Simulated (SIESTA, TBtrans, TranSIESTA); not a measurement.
# Transport through Pb(111) with the stacking steps - + - + -, part 3 of 5

Aim: how much does the transmission of Pb(111) with the stacking steps - + - + - hang on the level of theory, and what does each level cost? The current runs along the third cell vector; the first and last atoms are layers of the leads.

SIESTA 5.4.2, TranSIESTA 5.4.2 and TBtrans 5.4.2; PBE, numerical atomic orbitals (DZP), PseudoDojo norm-conserving files converted to PSML; other levels are named step by step (the session's first sound run).

So far, transmission at the Fermi level: step 4 (T(E) at 0 V, case PBE, DZP) 1.01; step 6 (case basis SZP) 1.02. Also open channels of the lead: step 4 1.23.

### 8. T(E) at 0 V, case functional LDA

This step: LDA, numerical atomic orbitals (DZP), PseudoDojo norm-conserving files converted to PSML; open system by non-equilibrium Green functions (TBtrans 5.4.2).

File TBT.fdf:

```
TS.Voltage 0 eV
%block TBT.k
  14 0 0 0.0
  0 14 0 0.0
  0 0 1 0.0
%endblock TBT.k
%block TBT.Contour.line
  from -1.02 eV to 1.02 eV
  delta 0.04 eV
  method mid-rule
%endblock TBT.Contour.line
TBT.T.Bulk true
TBT.DOS.Gf true
TBT.T.Eig 0
TBT.Elecs.Eta 0.0001 eV
%include DEV.fdf
```

The run is started by

```console
$ OMP_NUM_THREADS=1 mpirun -n 2 tbtrans TBT.fdf > lda.tbt0.out
```

The log of the run:

```text
[set-up: chosen lines alone; mixer, timer, moment and ruler lines and repeats of a warning are left out throughout]
                           *  WELCOME TO TBtrans  *
reinit: Reading from file TBT.fdf
reinit: System Label: DEV
tbt: Number of transport k-points = 100
tbt: Electronic temperature (reference)             =  300.0000 K
tbt: No applied bias
tbt:           >> Electrodes <<
tbt: >> Left
tbt:   Chemical shift                               =    0.000000 eV
tbt:   Electronic temperature                       =  300.000000 K
[...]
tbt:   Electronic temperature                       =  300.000000 K
tbt:   Electrode self-energy imaginary Eta          =  0.1000E-03 eV
ts:              >> TBtrans contour <<
 Left principal cell is perfect!
 Right principal cell is perfect!
Region (12): [A]-device
  [ 4 -- 15 ]
  [ 1 -- 3 ]
  [ 4 -- 5 ]
  [ 16 -- 18 ]
  [ 14 -- 15 ]
Region (7): [TRI] device region
tbt: [memory] sum of electrode and sparse: 6.503 MB
tbt: Estimated file size of DEV.TBT.nc: 6.370 MB
[...]
Currents (ensure entire Fermi function window):
Left -> Right, V [V] / I [A]:  0.00000     V /  0.00000     A
Left -> Right, V [V] / P [W]:  0.00000     V /  0.00000     W
```

Elapsed: 41 s, on 2 MPI ranks of Intel Xeon Platinum 8375C at 2.90GHz (Ice Lake), shared host; peak memory 0.19 GiB.

One spin. Transmission against energy, zero at the Fermi level:

energy (eV), transmission and a bar from the least value:
```
   -1.000       0.93 ############
   -0.920       0.93 ############
   -0.880       0.94 #############
   -0.800       0.89 ########
   -0.720       0.90 #########
   -0.640       0.81 
   -0.600       0.83 ##
   -0.520       0.93 ############
   -0.440       0.96 ###############
   -0.400       0.97 ################
   -0.360       0.97 ################
   -0.320       0.96 ###############
   -0.240       0.98 #################
   -0.160       1.02 #####################
   -0.120       1.03 ######################
   -0.040       0.95 ##############
    0.000       0.99 ##################
    0.040       1.03 ######################
    0.120       1.05 ########################
    0.160       1.03 ######################
    0.240       1.08 ###########################
    0.280       1.08 ###########################
    0.320       1.07 ##########################
    0.360       1.02 #####################
    0.440       1.09 ############################
    0.480       1.11 ##############################
    0.520       1.10 #############################
    0.600       1.04 #######################
    0.640       1.02 #####################
    0.720       1.03 ######################
    0.800       1.04 #######################
    0.880       1.06 #########################
    0.920       1.09 ############################
    1.000       1.10 #############################
```

The conductance is 0.998 G0, 1.1 % under that of the case PBE, DZP. Per area that is a resistance of 0.00142 Ω µm², or 0.281 fΩ m² once the contact resistance of the lead's 1.245 channels (thermal mean) is taken off.

### 9. The junction at zero bias, case periodic cell

This step: PBE, numerical atomic orbitals (DZP), PseudoDojo norm-conserving files converted to PSML; periodic run of the junction (SIESTA 5.4.2).

Changed here: periodic cell. A periodic run needs no contour and no self-energies in its cycle; at zero bias it agrees with the open one where the leads screen well.

File DEV.fdf:

```
SystemLabel DEV
NumberOfAtoms 18
NumberOfSpecies 1
%block ChemicalSpeciesLabel
  1 82 Pb
%endblock ChemicalSpeciesLabel
LatticeConstant 1.0 Ang
%block LatticeVectors
  3.556747 0.000000 0.000000
  1.778374 3.080233 0.000000
  0.000000 0.000000 52.273293
%endblock LatticeVectors
AtomicCoordinatesFormat Ang
%block AtomicCoordinatesAndAtomicSpecies
  0.000000 0.000000 1.452036 1
  1.778374 1.026744 4.356108 1
  3.556747 2.053489 7.260180 1
  0.000000 0.000000 10.164251 1
  1.778374 1.026744 13.068323 1
  3.556747 2.053489 15.972395 1
  1.778374 1.026744 18.876467 1
  3.556747 2.053489 21.780539 1
  1.778374 1.026744 24.684611 1
  3.556747 2.053489 27.588683 1
  1.778374 1.026744 30.492754 1
  3.556747 2.053489 33.396826 1
  0.000000 0.000000 36.300898 1
  1.778374 1.026744 39.204970 1
  3.556747 2.053489 42.109042 1
  0.000000 0.000000 45.013114 1
  1.778374 1.026744 47.917186 1
  3.556747 2.053489 50.821257 1
%endblock AtomicCoordinatesAndAtomicSpecies
XC.Functional GGA
XC.Authors PBE
PAO.BasisSize DZP
PAO.EnergyShift 0.01 Ry
PAO.SplitNorm 0.15
Mesh.Cutoff 250 Ry
ElectronicTemperature 300 K
Spin non-polarized
MaxSCFIterations 200
SCF.MustConverge true
SCF.DM.Tolerance 0.0001
SCF.H.Tolerance 0.001 eV
SCF.Mixer.Method Pulay
SCF.Mixer.Weight 0.05
SCF.Mixer.History 10
WriteMullikenPop 1
%block kgrid.MonkhorstPack
  8 0 0 0.0
  0 8 0 0.0
  0 0 2 0.0
%endblock kgrid.MonkhorstPack
%block TS.Elecs
  Left
  Right
%endblock TS.Elecs
%block TS.Elec.Left
  HS ELEC.TSHS
  chemical-potential Left
  semi-inf-direction -A3
  electrode-position 1
  bulk true
  Eta 0.0001 eV
  Out-of-core true
  tbt.Out-of-core false
%endblock TS.Elec.Left
%block TS.Elec.Right
  HS ELEC.TSHS
  chemical-potential Right
  semi-inf-direction +A3
  electrode-position end -1
  bulk true
  Eta 0.0001 eV
  Out-of-core true
  tbt.Out-of-core false
%endblock TS.Elec.Right
%block TS.ChemPots
  Left
  Right
%endblock TS.ChemPots
%block TS.ChemPot.Left
  mu V/2
  contour.eq
    begin
      C-Left
      T-Left
    end
%endblock TS.ChemPot.Left
%block TS.Contour.C-Left
  part circle
  from -40.0 eV + V/2 to -10 kT + V/2
  points 25
  method g-legendre
%endblock TS.Contour.C-Left
%block TS.Contour.T-Left
  part tail
  from prev to inf
  points 10
  method g-fermi
%endblock TS.Contour.T-Left
%block TS.ChemPot.Right
  mu -V/2
  contour.eq
    begin
      C-Right
      T-Right
    end
%endblock TS.ChemPot.Right
%block TS.Contour.C-Right
  part circle
  from -40.0 eV - V/2 to -10 kT - V/2
  points 25
  method g-legendre
%endblock TS.Contour.C-Right
%block TS.Contour.T-Right
  part tail
  from prev to inf
  points 10
  method g-fermi
%endblock TS.Contour.T-Right
TS.Elecs.Neglect.Principal true
TS.Contours.Eq.Pole 2.5 eV
%block TS.Contours.nEq
  neq
%endblock TS.Contours.nEq
%block TS.Contour.nEq.neq
  part line
  from -|V|/2 - 5 kT to |V|/2 + 5 kT
  delta 0.02 eV
  method mid-rule
%endblock TS.Contour.nEq.neq
Diag.ParallelOverK true
SaveElectrostaticPotential true
DM.UseSaveDM true
SolutionMethod diagon
TS.HS.Save true
```

The run is started by

```console
$ OMP_NUM_THREADS=1 mpirun -n 2 siesta DEV.fdf > periodic.scf0.out
```

The log of the run:

```text
[...]
initatomlists: Number of atoms, orbitals, and projectors:     18   324   324
siesta: k-grid: Number of k-points = 77
Attempting to read DM from file... Failed...
InitMesh: MESH = 30 x 30 x 500 = 450000
[...]
iscf     Eharris(eV)        E_KS(eV)     FreeEng(eV)     dDmax    Ef(eV) dHmax(eV)
[...]
scf:   17   -34458.912837   -34458.912828   -34458.938185  0.000134 -3.197878  0.003685
   scf:   18   -34458.912838   -34458.912833   -34458.938188  0.000144 -3.198160  0.003357
   scf:   19   -34458.912834   -34458.912834   -34458.938188  0.000005 -3.198177  0.001898
   scf:   20   -34458.912832   -34458.912833   -34458.938188  0.000047 -3.198216  0.000816
[...]
SCF Convergence by DM+H criterion
max |DM_out - DM_in|         :     0.0000470064
max |H_out - H_in|      (eV) :     0.0008160649
SCF cycle converged after 20 iterations
siesta:         Total =  -34458.912833
siesta:         Fermi =      -3.198216
Job completed
```

Run time: 1.9 min. Hardware: 2 MPI ranks; peak memory 0.68 GiB.

Counted from each run's Fermi level, the end layer's on-site energies lie 0.012 eV from those of the bulk electrode, a small step on average.

### 10. T(E) at 0 V, case periodic cell

This step: PBE, numerical atomic orbitals (DZP), PseudoDojo norm-conserving files converted to PSML; Hamiltonian of the periodic cell between leads' self-energies (TBtrans 5.4.2).

TBT.fdf: that of step 8 with these lines changed.

```diff
@@ -1,2 +1,3 @@
 TS.Voltage 0 eV
+TBT.HS DEV.TSHS
 %block TBT.k
```

The run is started by

```console
$ OMP_NUM_THREADS=1 mpirun -n 2 tbtrans TBT.fdf > periodic.tbt0.out
```

The log of the run:

```text
[set-up: chosen lines alone; mixer, timer, moment and ruler lines and repeats of a warning are left out throughout]
                           *  WELCOME TO TBtrans  *
reinit: Reading from file TBT.fdf
reinit: System Label: DEV
tbt: Number of transport k-points = 100
tbt: Electronic temperature (reference)             =  300.0000 K
tbt: No applied bias
tbt:           >> Electrodes <<
tbt: >> Left
tbt:   Chemical shift                               =    0.000000 eV
tbt:   Electronic temperature                       =  300.000000 K
[...]
tbt:   Electronic temperature                       =  300.000000 K
tbt:   Electrode self-energy imaginary Eta          =  0.1000E-03 eV
ts:              >> TBtrans contour <<
 Left principal cell is perfect!
 Right principal cell is perfect!
Region (12): [A]-device
  [ 4 -- 15 ]
  [ 1 -- 3 ]
  [ 4 -- 5 ]
  [ 16 -- 18 ]
  [ 14 -- 15 ]
Region (7): [TRI] device region
tbt: [memory] sum of electrode and sparse: 6.503 MB
tbt: Estimated file size of DEV.TBT.nc: 6.370 MB
[...]
Currents (ensure entire Fermi function window):
Left -> Right, V [V] / I [A]:  0.00000     V /  0.00000     A
Left -> Right, V [V] / P [W]:  0.00000     V /  0.00000     W
```

The job ended after 41 s (2 MPI ranks; peak memory 0.21 GiB).

One spin. Transmission against energy, zero at the Fermi level:

energy (eV), transmission and a bar from the least value:
```
   -1.000       0.94 ##########
   -0.920       0.94 ##########
   -0.880       0.93 ########
   -0.800       0.90 ######
   -0.720       0.95 ###########
   -0.640       0.85 
   -0.600       0.91 #######
   -0.520       0.93 #########
   -0.440       0.96 ############
   -0.400       0.98 ##############
   -0.360       0.98 ##############
   -0.320       0.96 ############
   -0.240       0.98 ##############
   -0.160       1.03 ####################
   -0.120       1.02 ##################
   -0.040       0.95 ###########
    0.000       1.02 ###################
    0.040       1.05 ######################
    0.120       1.06 #######################
    0.160       1.05 ######################
    0.240       1.09 ##########################
    0.280       1.09 ##########################
    0.320       1.03 ####################
    0.360       1.04 #####################
    0.440       1.10 ############################
    0.480       1.12 ##############################
    0.520       1.09 ##########################
    0.600       1.06 #######################
    0.640       1.05 ######################
    0.720       1.03 ####################
    0.800       1.06 #######################
    0.880       1.08 #########################
    0.920       1.11 #############################
    1.000       1.11 #############################
```

The conductance is 1.01 G0, within 0.5 % of that of the case PBE, DZP. Per area that is a resistance of 0.00140 Ω µm², or 0.262 fΩ m² once the contact resistance of the lead's 1.248 channels (thermal mean) is taken off.

### 11. The junction at zero bias, case basis SZ

This step: PBE, numerical atomic orbitals (SZ), PseudoDojo norm-conserving files converted to PSML; open system by non-equilibrium Green functions (TranSIESTA 5.4.2).

Changed here: basis SZ. A smaller basis is cheaper as a rule and a larger one more complete; the conductance shows what that is worth. The electrode was run again at this level first.

DEV.fdf: that of step 9 with these lines changed.

```diff
@@ -35,3 +35,3 @@
 XC.Authors PBE
-PAO.BasisSize DZP
+PAO.BasisSize SZ
 PAO.EnergyShift 0.01 Ry
@@ -43,4 +43,6 @@
 SCF.MustConverge true
-SCF.DM.Tolerance 0.0001
-SCF.H.Tolerance 0.001 eV
+SCF.DM.Tolerance 0.002
+SCF.H.Tolerance 0.03 eV
+TS.SCF.DM.Tolerance 0.0001
+TS.SCF.H.Tolerance 2.205e-04 Ry
 SCF.Mixer.Method Pulay
@@ -136,3 +138,5 @@
 DM.UseSaveDM true
-SolutionMethod diagon
-TS.HS.Save true
+SolutionMethod transiesta
+TS.Voltage 0 eV
+TS.SCF.dQ.Converge false
+TS.Contours.nEq.Eta 0.005 eV
```

The run is started by

```console
$ OMP_NUM_THREADS=1 mpirun -n 2 siesta DEV.fdf > sz.scf0.out
```

The log of the run:

```text
[...]
initatomlists: Number of atoms, orbitals, and projectors:     18   162   324
siesta: k-grid: Number of k-points = 77
ts: Voltage                                         =    0.0000 Volts
Attempting to read DM, EDM from TSDE file... Failed...
Attempting to read DM from file... Failed...
InitMesh: MESH = 30 x 30 x 500 = 450000
[...]
iscf     Eharris(eV)        E_KS(eV)     FreeEng(eV)     dDmax    Ef(eV) dHmax(eV)
[...]
ts-scf:   10   -37787.649787   -37787.647696   -37787.647696  0.000108 -3.118336  0.034496
[...]
ts-scf:   12   -37787.647996   -37787.645234   -37787.645234  0.000078 -3.118336  0.007440
ts-q:   167.636    41.635     0.364    41.633     0.365  0.114E-02
ts-scf:   13   -37787.645842   -37787.645530   -37787.645530  0.000020 -3.118336  0.000651
[...]
SCF Convergence by DM+H criterion
max |DM_out - DM_in|         :     0.0000199531
max |H_out - H_in|      (eV) :     0.0006510763
     Q(TS) - Q(dev)          :     0.0011443877
SCF cycle converged after 13 iterations
Total charge                  [Q]  :    252.00114
Excess charge                [dQ]  :  1.14439E-03
siesta:         Total =  -34440.320904
siesta:         Fermi =      -3.118336
Job completed
```

Wall time 34 s (2 MPI ranks); peak memory 0.47 GiB.

The open region is not held to a fixed charge; it ends 0.0011 electron over neutrality, which is small.

### 12. Transmission at zero bias, case basis SZ

This step: PBE, numerical atomic orbitals (SZ), PseudoDojo norm-conserving files converted to PSML; open system by non-equilibrium Green functions (TBtrans 5.4.2).

TBT.fdf: that of step 10 with these lines changed.

```diff
@@ -1,3 +1,2 @@
 TS.Voltage 0 eV
-TBT.HS DEV.TSHS
 %block TBT.k
```

The run is started by

```console
$ OMP_NUM_THREADS=1 mpirun -n 2 tbtrans TBT.fdf > sz.tbt0.out
```

The log of the run:

```text
[set-up: chosen lines alone; mixer, timer, moment and ruler lines and repeats of a warning are left out throughout]
                           *  WELCOME TO TBtrans  *
reinit: Reading from file TBT.fdf
reinit: System Label: DEV
tbt: Number of transport k-points = 100
tbt: Electronic temperature (reference)             =  300.0000 K
tbt: No applied bias
tbt:           >> Electrodes <<
tbt: >> Left
tbt:   Chemical shift                               =    0.000000 eV
tbt:   Electronic temperature                       =  300.000000 K
[...]
tbt:   Electronic temperature                       =  300.000000 K
tbt:   Electrode self-energy imaginary Eta          =  0.1000E-03 eV
ts:              >> TBtrans contour <<
 Left principal cell is perfect!
 Right principal cell is perfect!
Region (12): [A]-device
  [ 4 -- 15 ]
  [ 1 -- 3 ]
  [ 4 -- 5 ]
  [ 16 -- 18 ]
  [ 14 -- 15 ]
Region (7): [TRI] device region
tbt: [memory] sum of electrode and sparse: 1.095 MB
tbt: Estimated file size of DEV.TBT.nc: 3.217 MB
[...]
Currents (ensure entire Fermi function window):
Left -> Right, V [V] / I [A]:  0.00000     V /  0.00000     A
Left -> Right, V [V] / P [W]:  0.00000     V /  0.00000     W
```

It took 9.2 s on 2 MPI ranks; peak memory 0.21 GiB.

One spin. Table of transmission by energy, zero at the Fermi level:

```csv
energy (eV),transmission
-1.000,0.954
-0.920,0.954
-0.800,0.990
-0.720,0.882
-0.640,1.03
-0.600,1.00
-0.520,0.974
-0.440,0.993
-0.400,1.00
-0.320,0.977
-0.240,1.03
-0.160,1.06
-0.040,1.02
0.000,1.10
0.040,1.09
0.160,1.09
0.240,1.12
0.280,1.12
0.320,1.11
0.440,1.07
0.520,1.12
0.600,1.07
0.720,1.04
0.800,1.02
0.920,1.02
1.000,1.06
```

The conductance is 1.07 G0, 6.4 % over that of the case PBE, DZP. Per area that is a resistance of 0.00132 Ω µm², or 0.204 fΩ m² once the contact resistance of the lead's 1.270 channels (thermal mean) is taken off.

### 13. Levels compared

This step: transmission of one junction over levels of basis, functional and code, with cost (SIESTA post-processed).

The levels are set side by side. They share one geometry, unless a row names other leads, so they differ by the settings that each row names.

Times from shared hosts. Ladder, by row:

```
         level  program  T at E_F, sum over listed spins  conductance (G0)  r.m.s. of T(E) from the first row  core-minutes, all zero-bias steps
      PBE, DZP  TBtrans                            1.011             1.009                                  0                                8.6
     basis SZP  TBtrans                            1.019             1.014                           0.005626                               4.68
functional LDA  TBtrans                           0.9945            0.9975                            0.01763                               6.88
 periodic cell  TBtrans                             1.02             1.013                           0.005199                               5.52
      basis SZ  TBtrans                            1.102             1.073                            0.05007                               1.55
```

1e-10 stands for smaller values and for energies where a level's lead has no channel. Table of transmission by energy, zero at the Fermi level:

```
energy (eV)  PBE, DZP  basis SZP  functional LDA  periodic cell  basis SZ
     -1.000     0.937      0.940           0.928          0.938     0.954
     -0.920     0.938      0.940           0.935          0.939     0.954
     -0.800     0.902      0.907           0.889          0.903     0.990
     -0.720     0.948      0.955           0.905          0.949     0.882
     -0.680     0.890      0.888           0.894          0.880     0.933
     -0.600     0.903      0.916           0.829          0.912      1.00
     -0.520     0.931      0.933           0.929          0.929     0.974
     -0.400     0.976      0.980           0.973          0.977      1.00
     -0.280     0.927      0.929           0.932          0.930      1.00
     -0.200      1.01       1.01            1.00           1.01      1.06
     -0.160      1.02       1.03            1.02           1.03      1.06
     -0.120      1.02       1.02            1.03           1.02      1.03
      0.000      1.01       1.02           0.994           1.02      1.10
      0.120      1.06       1.06            1.05           1.06      1.09
      0.200      1.07       1.06            1.06           1.07      1.10
      0.280      1.09       1.09            1.08           1.09      1.12
      0.400      1.05       1.06            1.05           1.06      1.07
      0.480      1.12       1.13            1.11           1.12      1.12
      0.520      1.10       1.10            1.10           1.09      1.12
      0.600      1.06       1.07            1.04           1.06      1.07
      0.680      1.02       1.02            1.01           1.02      1.04
      0.800      1.06       1.06            1.04           1.06      1.02
      0.920      1.10       1.10            1.09           1.11      1.02
      1.000      1.11       1.11            1.10           1.11      1.06
```

(Continued in part 4 of 5.)

[Logs are printed without paths, hosts, clocks, repeated set-up lines and the standing remarks that a program may print on its own settings, such as how far it seeks lower states.]

[Hosts, paths, dates, database ids (printed as entryN), source tags and the programs' standing remarks are cut or masked in the printed files.]

[The hand estimate by Mott's formula is printed only where it lies within 25 % of the full integral.]
